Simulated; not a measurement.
## Ab initio dynamics of molten SrI2 (135 atoms)

What local order and mobility does SrI2 (135 atoms) show in DFT dynamics?

Calculated with an electronic-structure code; Kohn-Sham DFT, PBE+D3(BJ), PAW (set soft_2, large core), plane waves.

**1. The structure**

The cell holds 135 atoms: 45 Sr and 90 I. Its edges and angles: a = 18.535 Å, b = 18.535 Å, c = 18.535 Å, α = 90.0°, β = 90.0°, γ = 90.0°. 135 atoms (45 Sr, 90 I) packed at random in a cube at 4.01 g/cm³ and pushed apart as soft spheres, cations and anions kept from their own kind; a start for melting by ab initio MD, not an equilibrated structure. The density is the measured one of the melt at 900 K (4.0065 g/cm³).

Limits known from the start: Sampling is at Γ alone, for a cell whose shortest periodic width is 19 Å. Spin–orbit coupling is left out, which matters for the levels of the heavy elements.

**2. Single point at the start**

A single point comes first, to see the forces before anything moves.

Contents of input.yaml:

```yaml
crystal:
  lattice:
    - [18.5353, 0.0, 0.0]
    - [0.0, 18.5353, 0.0]
    - [0.0, 0.0, 18.5353]
  atoms:
    - { symbol: Sr, position: [0.47023, 0.16534, 0.55211] }
    - { symbol: Sr, position: [0.95119, 0.30696, 0.54931] }
    - { symbol: Sr, position: [0.56683, 0.93427, 0.0463] }
    - { symbol: Sr, position: [0.28904, 0.38791, 0.72192] }
    - { symbol: Sr, position: [0.59271, 0.08384, 0.78442] }
    - { symbol: Sr, position: [0.42014, 0.562, 0.73491] }
    - { symbol: Sr, position: [0.83536, 0.6434, 0.78633] }
    - { symbol: Sr, position: [0.98256, 0.43444, 0.09886] }
    - { symbol: Sr, position: [0.72165, 0.8322, 0.75244] }
    - { symbol: Sr, position: [0.34587, 0.2282, 0.34899] }
    - { symbol: Sr, position: [0.3953, 0.29845, 0.9005] }
    - { symbol: Sr, position: [0.9434, 0.52826, 0.46303] }
    - { symbol: Sr, position: [0.44858, 0.09408, 0.95581] }
    - { symbol: Sr, position: [0.49562, 0.94848, 0.53395] }
    - { symbol: Sr, position: [0.72231, 0.56243, 0.49955] }
    - { symbol: Sr, position: [0.86487, 0.0234, 0.47723] }
    - { symbol: Sr, position: [0.67438, 0.87316, 0.22626] }
    - { symbol: Sr, position: [0.74293, 0.71846, 0.06084] }
    - { symbol: Sr, position: [0.93928, 0.83541, 0.78571] }
    - { symbol: Sr, position: [0.71412, 0.3312, 0.53011] }
    - { symbol: Sr, position: [0.24652, 0.07499, 0.46863] }
    - { symbol: Sr, position: [0.37476, 0.7518, 0.52145] }
    - { symbol: Sr, position: [0.08181, 0.9154, 0.52237] }
    - { symbol: Sr, position: [0.96178, 0.66975, 0.97504] }
    - { symbol: Sr, position: [0.8372, 0.01186, 0.70547] }
    - { symbol: Sr, position: [0.17159, 0.52357, 0.52152] }
    - { symbol: Sr, position: [0.18157, 0.44242, 0.00941] }
    - { symbol: Sr, position: [0.1058, 0.16436, 0.94553] }
    - { symbol: Sr, position: [0.27349, 0.35646, 0.18781] }
    - { symbol: Sr, position: [0.41477, 0.11874, 0.17261] }
    - { symbol: Sr, position: [0.9645, 0.48095, 0.85404] }
    - { symbol: Sr, position: [0.16107, 0.66126, 0.27413] }
    [... 97 atom lines left out ...]
    - { symbol: I, position: [0.41153, 0.26072, 0.71544] }
    - { symbol: I, position: [0.50082, 0.54628, 0.89119] }
    - { symbol: I, position: [0.28866, 0.48418, 0.87014] }
    - { symbol: I, position: [0.10218, 0.2193, 0.57571] }
    - { symbol: I, position: [0.61578, 0.22561, 0.63188] }
    - { symbol: I, position: [0.95757, 0.84302, 0.06674] }
kpoints:
  mp_grid: { grid: [1, 1, 1] }
hamiltonian:
  xc: pbe
  pseudopotentials: { kind: paw, core: large }
  dispersion: d3bj
scf:
  occupations: { method: fermi_dirac, width: 0.116 }
output:
  forces: true
```

Command:

```bash
$ dft run input.yaml --threads 32 --pin off --max-ram 143360MiB --backend cuda --events-out ev --progress --plain --runs-dir out
```

Numbers of over 12 decimals in the logs are rounded to 6 here.

Output:

```text
band count auto-derived: 683 (N_el = 1080.0; filled up to band 540; 675 by the electrons, moments and atoms)
Engine: dft, aarch64-unknown-linux-gnu
Pseudopotentials: kind: paw
Pseudopotential: Sr, paw, valence charge 10, recommended cutoff 420 eV (normal), Sr.paw
Pseudopotential: I, paw, valence charge 7, recommended cutoff 420 eV (normal), I.paw#standard-large-core
[... 5 lines on functional and potentials left out ...]
device memory: the entry about to start is reckoned to put 13.5 GiB on a device that reports 182.5 GiB free
GPU FFT provider: cuFFT
GPU libraries: cuBLAS 13.8.1, cuFFT 12.4.0, cuSOLVER 12.3.2
GPU matrix products: emulated (plane waves: as basis.precision tells), large ones in fixed point in workspaces of 1.00 GiB
Crystal: 135 atoms, lattice volume = 6367.938 Å³
Basis set: ecut = 420 eV, 124289 PW (Γ), exchange–correlation on 250×250×250 points (8 copies of the dense FFT grid, shifted against one another)
Bands: 683, of which v1, the nominal top of the filled ones, is band 540 counted from 1 (539 counted from 0)
Symmetry: 1 space group operations
Space group: P1 (ITA 1), of the structure as read, at distance tolerance 1.9e-4 Å
k-points: 1
[... 5 lines on functional and potentials left out ...]
Initial density: superposition of atomic densities (chi_scale 0.1, normalization cell, long waves 15 % of neutral atoms (reshape's long-wave potential 1.15 eV rms, cloud 3.34 Å wide))
Initial wavefunctions: pseudopotential atomic-orbital guess
GPU buffer pool allocated for 1953125 grid points (all kernels)
GPU transforms: local potential and band sums: pruned to the plane-wave sphere, on 125×125×125
Functional: x = pbe(κ = 0.804, μ = 0.219515), c = pbe(β = 0.066725)
SCF iter   1: F=—  HF=-624919.413534 eV  |F-HF|=—  |Δ(HF+E_count)|=         —  Δρ=5.64e-2  dr2=3.02e3  ethr=3.10e-3  ⟨swp⟩=18.0  Hψ=5379  notcnv=0
preconditioner: auto → LDOS  [metal: Δε(μ)=0.021 eV  Ē_g=4.571 eV  σ=0.116 eV  W_gap=0.04  n_scr=894 (ndim 8)  ℏωp=11.6 eV  f_vac=0.015  D(μ)=109.82/eV (n_scr^D=618)  β→1.0]
SCF iter   2: F=—  HF=-624842.860015 eV  |F-HF|=—  |Δ(HF+E_count)|=    7.66e1  Δρ=3.49e-2  dr2=2.06e2  ethr=3.10e-3  ⟨swp⟩=25.0  Hψ=6106  notcnv=0  defer=6
SCF iter   3: F=—  HF=-624814.337074 eV  |F-HF|=—  |Δ(HF+E_count)|=    2.85e1  Δρ=1.44e-2  dr2=1.24e2  ethr=3.10e-3  ⟨swp⟩=10.0  Hψ=4406  notcnv=0  defer=82
SCF iter   4: F=—  HF=-624798.013635 eV  |F-HF|=—  |Δ(HF+E_count)|=    1.63e1  Δρ=8.61e-3  dr2=6.21e1  ethr=3.10e-3  ⟨swp⟩=7.0  Hψ=1784  notcnv=0  defer=54
SCF iter   5: F=—  HF=-624790.664253 eV  |F-HF|=—  |Δ(HF+E_count)|=    7.35e0  Δρ=5.80e-3  dr2=3.73e1  ethr=3.10e-3  ⟨swp⟩=7.0  Hψ=1268  notcnv=0  defer=39
SCF iter   6: F=—  HF=-624786.543966 eV  |F-HF|=—  |Δ(HF+E_count)|=    4.12e0  Δρ=3.69e-3  dr2=6.77e0  ethr=3.10e-3  ⟨swp⟩=9.0  Hψ=1228  notcnv=0  defer=27
SCF iter   7: F=—  HF=-624785.506242 eV  |F-HF|=—  |Δ(HF+E_count)|=    1.04e0  Δρ=2.16e-3  dr2=1.56e0  ethr=6.27e-4  ⟨swp⟩=8.0  Hψ=1329  notcnv=0  defer=36
SCF iter   8: F=—  HF=-624785.453623 eV  |F-HF|=—  |Δ(HF+E_count)|=   5.26e-2  Δρ=2.21e-3  dr2=3.19e0  ethr=1.44e-4  ⟨swp⟩=8.0  Hψ=1745  notcnv=0  defer=26
SCF iter   9: F=—  HF=-624785.838836 eV  |F-HF|=—  |Δ(HF+E_count)|=   3.85e-1  Δρ=2.95e-3  dr2=7.69e0  ethr=1.44e-4  ⟨swp⟩=5.0  Hψ=1431  notcnv=0  defer=31  recentre
SCF iter  10: F=—  HF=-624785.324877 eV  |F-HF|=—  |Δ(HF+E_count)|=   5.14e-1  Δρ=7.49e-4  dr2=2.54e-1  ethr=1.44e-4  ⟨swp⟩=5.0  Hψ=1334  notcnv=0  defer=16
[...]
SCF iter  13: F=—  HF=-624785.303538 eV  |F-HF|=—  |Δ(HF+E_count)|=   7.72e-3  Δρ=1.84e-4  dr2=1.99e-2  ethr=5.20e-6  ⟨swp⟩=4.0  Hψ=1010  notcnv=0  defer=13
SCF iter  14: F=—  HF=-624785.302532 eV  |F-HF|=—  |Δ(HF+E_count)|=   1.01e-3  Δρ=9.37e-5  dr2=2.36e-3  ethr=1.84e-6  ⟨swp⟩=5.0  Hψ=811  notcnv=0  defer=9
SCF iter  15: F=—  HF=-624785.302621 eV  |F-HF|=—  |Δ(HF+E_count)|=   8.91e-5  Δρ=5.51e-5  dr2=8.68e-4  ethr=2.18e-7  ⟨swp⟩=2.0  Hψ=908  notcnv=0  defer=8
SCF iter  16: F=—  HF=-624785.283072 eV  |F-HF|=—  |Δ(HF+E_count)|=   1.95e-2  Δρ=3.28e-5  dr2=3.12e-4  ethr=8.04e-8  ⟨swp⟩=3.0  Hψ=1166  notcnv=0  defer=8
SCF iter  17: F=—  HF=-624785.283064 eV  |F-HF|=—  |Δ(HF+E_count)|=   7.78e-6  Δρ=1.72e-5  dr2=5.81e-5  ethr=2.89e-8  ⟨swp⟩=4.0  Hψ=1479  notcnv=0  defer=8
SCF iter  18: F=—  HF=-624785.283069 eV  |F-HF|=—  |Δ(HF+E_count)|=   4.81e-6  Δρ=9.46e-6  dr2=2.13e-5  ethr=5.38e-9  ⟨swp⟩=3.0  Hψ=1275  notcnv=0  defer=8
SCF iter  19: F=—  HF=-624785.283070 eV  |F-HF|=—  |Δ(HF+E_count)|=   8.99e-7  Δρ=5.55e-6  dr2=7.95e-6  ethr=1.97e-9  ⟨swp⟩=3.0  Hψ=1296  notcnv=0  defer=8
SCF iter  20: F=—  HF=-624785.283070 eV  |F-HF|=—  |Δ(HF+E_count)|=   2.13e-8  Δρ=3.25e-6  dr2=2.87e-6  ethr=7.36e-10  ⟨swp⟩=3.0  Hψ=1293  notcnv=0  defer=8
SCF iter  21: F=—  HF=-624785.283070 eV  |F-HF|=—  |Δ(HF+E_count)|=   1.09e-8  Δρ=2.02e-6  dr2=1.19e-6  ethr=2.66e-10  ⟨swp⟩=2.0  Hψ=941  notcnv=0  defer=8
SCF iter  22: F=-624785.283070 eV  HF=-624785.283070 eV  |F-HF|=1.32e-7  |Δ(HF+E_count)|=   6.11e-8  Δρ=8.13e-7  dr2=1.81e-7  ethr=9.26e-11  ⟨swp⟩=4.0  Hψ=2039  notcnv=0
SCF 1 converged in 22 iterations: F = -624785.283070 eV  dr2 = 1.81e-7
  greatest PAW one-centre occupation: 0.987 electrons in one spin orbital (limit 2), on the Sr atom at site 12 (counted from 0), in its partial waves of l = 0
SCF converged after 22 iterations
Free energy (F): -624785.283070 eV
Harris-Foulkes:  -624785.283070 eV  (|F-HF|=1.32e-7)
Internal energy: -624783.615878 eV  (E = F + TS)
E sigma→0 (E₀):  -624784.449474 eV
Entropy (-TS):   -1.667192 eV (-12.350 meV/atom)
Fermi energy:    3.863127 eV
--- Per-component energies (eV) ---
  E_band       = -7577.244438
  E_kinetic    = 19058.871284
  E_local      = -54195.036234  (includes V_loc(G=0)·N_el)
  E_nonlocal   = 16607.095750
  E_hartree    = 14653.128840
  E_xc         = -46485.898423
  E_vxc        = -16885.195822  (∫ρ·V_xc dr)
  E_paw        = -527125.603899  (= ΣΔE_a)
  E_vpaw       = -1469.234613  (= ΣTr[D̂ρ^β])
  E_aug_tail   = 0.003744  (compensation charges beyond the density's cutoff)
  E_ewald      = -47261.842506
  E_disp       = -34.334433  (pairwise vdW)
  E_smearing   = -1.667192  (= −TS)
  E_closure    = 0.000000  (closes the sum)
  Σ components = -624785.283070   (vs F -624785.283070, Δ=0.00e0)
--- Forces (eV/Å), atoms counted from 1 ---
[... 135 lines of forces left out ...]
  max |Σ_I F_I| component: 6.46e-5 eV/Å
```

Wall time 4.1 s (1 × NVIDIA GB200 with 32 threads of Arm Neoverse V2, shared host); peak memory 1.8 GiB.

That memory is the host's; the program planned up to 13.5 GiB on the GPU. Forces of this run were stored rounded, and per-atom blocks of the log weren't kept.

The program notes that potentials were chosen by core size.

Read from the output:

```
free energy            : -624785.2831 eV
free energy per atom   : -4628.0391 eV/atom
SCF cycles             : 22
r.m.s. force component : 0.4298 eV/Å
longest force          : 1.711 eV/Å
Fermi energy           : 3.863 eV
```

The r.m.s. force component of 0.43 eV/Å sets the starting point.

Length of the force by element:

| element | coordination | atoms | mean length of the force (eV/Å) | spread | least | most |
| --- | --- | --- | --- | --- | --- | --- |
| I | all | 90 | 0.546 | 0.239 | 0.158 | 1.32 |
| Sr | all | 45 | 0.916 | 0.337 | 0.446 | 1.71 |

**3. Melting at 1350 K**

The random start is held at a high temperature, to make it forget its packing.

Changes to input.yaml since step 2:

```diff
@@ -17 +17,8 @@
   forces: true
+md:
+  timestep: 3
+  n_steps: 210
+  ensemble: nvt_langevin
+  temperature: 1350
+  initial_velocities: maxwell_boltzmann
+  seed: 2725
```

Output:

```text
Warning: md: disabling space-group detection — thermal motion breaks the input geometry's symmetry, so no spatial operation reduces the k-mesh or symmetrises the density; time reversal is kept, so that k and −k are solved as one point where they differ and the mesh holds both, and exact exchange and, on two spinor components, a DFT+U term hold to it where the run has them: [...]
[...]
Crystal: 135 atoms, lattice volume = 6367.938 Å³
Basis set: ecut = 420 eV, 124289 PW (Γ), exchange–correlation on 250×250×250 points (8 copies of the dense FFT grid, shifted against one another)
Bands: 683, of which v1, the nominal top of the filled ones, is band 540 counted from 1 (539 counted from 0)
Symmetry: 1 space group operations
k-points: 1
[...]
SCF iter   1: F=—  HF=-624919.413759 eV  |F-HF|=—  |Δ(HF+E_count)|=         —  Δρ=5.64e-2  dr2=3.02e3  ethr=3.10e-3  ⟨swp⟩=18.0  Hψ=5379  notcnv=0
[...]
SCF iter   2: F=—  HF=-624842.860245 eV  |F-HF|=—  |Δ(HF+E_count)|=    7.66e1  Δρ=3.49e-2  dr2=2.06e2  ethr=3.10e-3  ⟨swp⟩=25.0  Hψ=6106  notcnv=0  defer=6
[...]
SCF iter  23: F=-624785.283070 eV  HF=-624785.283070 eV  |F-HF|=2.12e-8  |Δ(HF+E_count)|=   1.56e-8  Δρ=4.02e-7  dr2=3.43e-8  ethr=9.26e-12  ⟨swp⟩=5.0  Hψ=2033  notcnv=0
SCF 1 converged in 23 iterations: F = -624785.283070 eV  dr2 = 3.43e-8
[...]
md step     0: t =     0.00 fs  T =  1340.0 K  F+E_penalty+E_count = -624785.28306986 eV  E_kin = 23.383134 eV  (23 SCF iters)
[... from here on, the SCF cycles and remarks between the steps are left out ...]
md step     9: t =    27.00 fs  T =  1418.1 K  F+E_penalty+E_count = -624785.41675511 eV  E_kin = 24.745209 eV  (9 SCF iters)
md step    21: t =    63.00 fs  T =  1502.9 K  F+E_penalty+E_count = -624785.30459611 eV  E_kin = 26.225006 eV  (9 SCF iters)
md step    33: t =    99.00 fs  T =  1623.5 K  F+E_penalty+E_count = -624787.57933112 eV  E_kin = 28.329965 eV  (8 SCF iters)
md step    45: t =   135.00 fs  T =  1582.2 K  F+E_penalty+E_count = -624791.09782663 eV  E_kin = 27.610130 eV  (9 SCF iters)
md step    57: t =   171.00 fs  T =  1589.1 K  F+E_penalty+E_count = -624793.96475780 eV  E_kin = 27.729252 eV  (7 SCF iters)
md step    69: t =   207.00 fs  T =  1567.9 K  F+E_penalty+E_count = -624794.12107717 eV  E_kin = 27.360215 eV  (7 SCF iters)
md step    81: t =   243.00 fs  T =  1579.9 K  F+E_penalty+E_count = -624795.42436791 eV  E_kin = 27.570246 eV  (7 SCF iters)
md step    93: t =   279.00 fs  T =  1581.1 K  F+E_penalty+E_count = -624797.37848704 eV  E_kin = 27.590889 eV  (6 SCF iters)
md step   105: t =   315.00 fs  T =  1607.8 K  F+E_penalty+E_count = -624801.03389053 eV  E_kin = 28.055959 eV  (6 SCF iters)
md step   117: t =   351.00 fs  T =  1484.2 K  F+E_penalty+E_count = -624801.12770202 eV  E_kin = 25.898661 eV  (8 SCF iters)
md step   129: t =   387.00 fs  T =  1348.0 K  F+E_penalty+E_count = -624800.96131095 eV  E_kin = 23.521915 eV  (7 SCF iters)
md step   141: t =   423.00 fs  T =  1431.3 K  F+E_penalty+E_count = -624804.50313972 eV  E_kin = 24.975863 eV  (6 SCF iters)
md step   147: t =   441.00 fs  T =  1426.6 K  F+E_penalty+E_count = -624805.72417369 eV  E_kin = 24.895129 eV  (5 SCF iters)
md step   150: t =   450.00 fs  T =  1377.9 K  F+E_penalty+E_count = -624805.78893742 eV  E_kin = 24.044021 eV  (7 SCF iters)
md step   153: t =   459.00 fs  T =  1377.5 K  F+E_penalty+E_count = -624805.87624779 eV  E_kin = 24.037460 eV  (5 SCF iters)
md step   156: t =   468.00 fs  T =  1322.4 K  F+E_penalty+E_count = -624806.04278272 eV  E_kin = 23.075193 eV  (5 SCF iters)
md step   159: t =   477.00 fs  T =  1423.8 K  F+E_penalty+E_count = -624806.10858401 eV  E_kin = 24.845151 eV  (5 SCF iters)
md step   162: t =   486.00 fs  T =  1360.6 K  F+E_penalty+E_count = -624806.21373935 eV  E_kin = 23.743105 eV  (5 SCF iters)
md step   165: t =   495.00 fs  T =  1277.1 K  F+E_penalty+E_count = -624806.37617631 eV  E_kin = 22.286140 eV  (5 SCF iters)
md step   168: t =   504.00 fs  T =  1300.9 K  F+E_penalty+E_count = -624806.61036715 eV  E_kin = 22.700250 eV  (6 SCF iters)
md step   171: t =   513.00 fs  T =  1408.1 K  F+E_penalty+E_count = -624806.83878403 eV  E_kin = 24.571796 eV  (6 SCF iters)
md step   174: t =   522.00 fs  T =  1389.2 K  F+E_penalty+E_count = -624807.06001489 eV  E_kin = 24.241925 eV  (5 SCF iters)
md step   177: t =   531.00 fs  T =  1419.6 K  F+E_penalty+E_count = -624807.28394856 eV  E_kin = 24.771980 eV  (5 SCF iters)
[...]
md step   192: t =   576.00 fs  T =  1425.9 K  F+E_penalty+E_count = -624806.80741406 eV  E_kin = 24.882495 eV  (6 SCF iters)
md step   195: t =   585.00 fs  T =  1442.7 K  F+E_penalty+E_count = -624806.77619749 eV  E_kin = 25.174547 eV  (5 SCF iters)
md step   198: t =   594.00 fs  T =  1541.4 K  F+E_penalty+E_count = -624807.08617928 eV  E_kin = 26.898292 eV  (5 SCF iters)
md step   201: t =   603.00 fs  T =  1561.3 K  F+E_penalty+E_count = -624807.64515023 eV  E_kin = 27.244026 eV  (6 SCF iters)
md step   204: t =   612.00 fs  T =  1611.8 K  F+E_penalty+E_count = -624808.19298228 eV  E_kin = 28.126043 eV  (5 SCF iters)
md step   207: t =   621.00 fs  T =  1584.7 K  F+E_penalty+E_count = -624808.78826582 eV  E_kin = 27.652754 eV  (5 SCF iters)
md step   209: t =   627.00 fs  T =  1573.8 K  F+E_penalty+E_count = -624809.08622663 eV  E_kin = 27.462098 eV  (5 SCF iters)
md step   210: t =   630.00 fs  T =  1573.1 K  F+E_penalty+E_count = -624809.19111041 eV  E_kin = 27.450516 eV  (7 SCF iters)
SCF converged after 7 iterations
Free energy (F): -624809.191110 eV
[...]
Internal energy: -624809.179530 eV  (E = F + TS)
E sigma→0 (E₀):  -624809.185320 eV
Entropy (-TS):   -0.011581 eV (-0.086 meV/atom)
Fermi energy:    4.488440 eV
[...]
--- Forces (eV/Å), atoms counted from 1 ---
[... 135 lines of forces left out ...]
  max |Σ_I F_I| component: 3.57e-5 eV/Å
--- MD trajectory: 210 steps, t = 0.0 → 630.0 fs ---
  final state: T = 1573.1 K   F+E_penalty+E_count = -624809.19111041 eV   E_kin = 27.450516 eV
```

Elapsed: 4 min, on 1 × NVIDIA GB200 with 32 threads; peak memory 2 GiB.

That memory is the host's.

The program notes that it switched symmetry off.

The trajectory, sampled:

| time (fs) | T (K) | potential (meV/atom) |
| --- | --- | --- |
| 0.0 | 1340 | 0.0 |
| 45.0 | 1395 | 3.2 |
| 90.0 | 1599 | -12.3 |
| 126.0 | 1527 | -34.3 |
| 162.0 | 1620 | -62.7 |
| 207.0 | 1568 | -65.5 |
| 252.0 | 1574 | -80.6 |
| 297.0 | 1549 | -105.0 |
| 333.0 | 1422 | -116.3 |
| 378.0 | 1423 | -116.0 |
| 423.0 | 1431 | -142.4 |
| 468.0 | 1322 | -153.8 |
| 504.0 | 1301 | -158.0 |
| 540.0 | 1445 | -163.7 |
| 585.0 | 1443 | -159.2 |
| 630.0 | 1573 | -177.1 |

Mean square displacement from the first frame to the last: Sr 2.0 Å², I 1.3 Å².

Table of mean square displacement by time lag:

| time lag (fs) | I (Å²) | Sr (Å²) |
| --- | --- | --- |
| 3 | 2.5e-4 | 4.0e-4 |
| 15 | 0.00605 | 0.00959 |
| 27 | 0.0188 | 0.0297 |
| 42 | 0.0427 | 0.0674 |
| 54 | 0.0670 | 0.105 |
| 66 | 0.0950 | 0.148 |
| 81 | 0.134 | 0.205 |
| 93 | 0.167 | 0.252 |
| 105 | 0.201 | 0.299 |
| 120 | 0.244 | 0.357 |
| 132 | 0.279 | 0.401 |
| 144 | 0.313 | 0.445 |
| 159 | 0.355 | 0.497 |
| 171 | 0.388 | 0.537 |
| 183 | 0.419 | 0.576 |
| 198 | 0.457 | 0.623 |
| 210 | 0.486 | 0.660 |
| 222 | 0.514 | 0.696 |
| 237 | 0.548 | 0.742 |
| 249 | 0.574 | 0.779 |
| 261 | 0.599 | 0.816 |
| 276 | 0.630 | 0.863 |
| 288 | 0.655 | 0.902 |
| 300 | 0.679 | 0.942 |
| 315 | 0.709 | 0.995 |

Over the second half of 630 fs the temperature averages 1437 K with swings of 79 K r.m.s. From first frame to last Sr has the largest mean square displacement, 2.0 Å² at the end; the farthest move is 2.85 Å. By the end of the lags followed (0.32 ps), the least mobile element has a mean square displacement of 0.71 Å², too little over such short lags to show that the memory of the start is lost. The run spans 0.63 ps, too short for its means to be equilibrium values.

[end of part 1 of 3]

[Logs are printed without paths, hosts, clocks, repeated set-up lines and the standing remarks that a program may print on its own settings, such as how far it seeks lower states.]

[Hosts, paths, dates, database ids (printed as entryN), source tags and the programs' standing remarks are cut or masked in the printed files.]
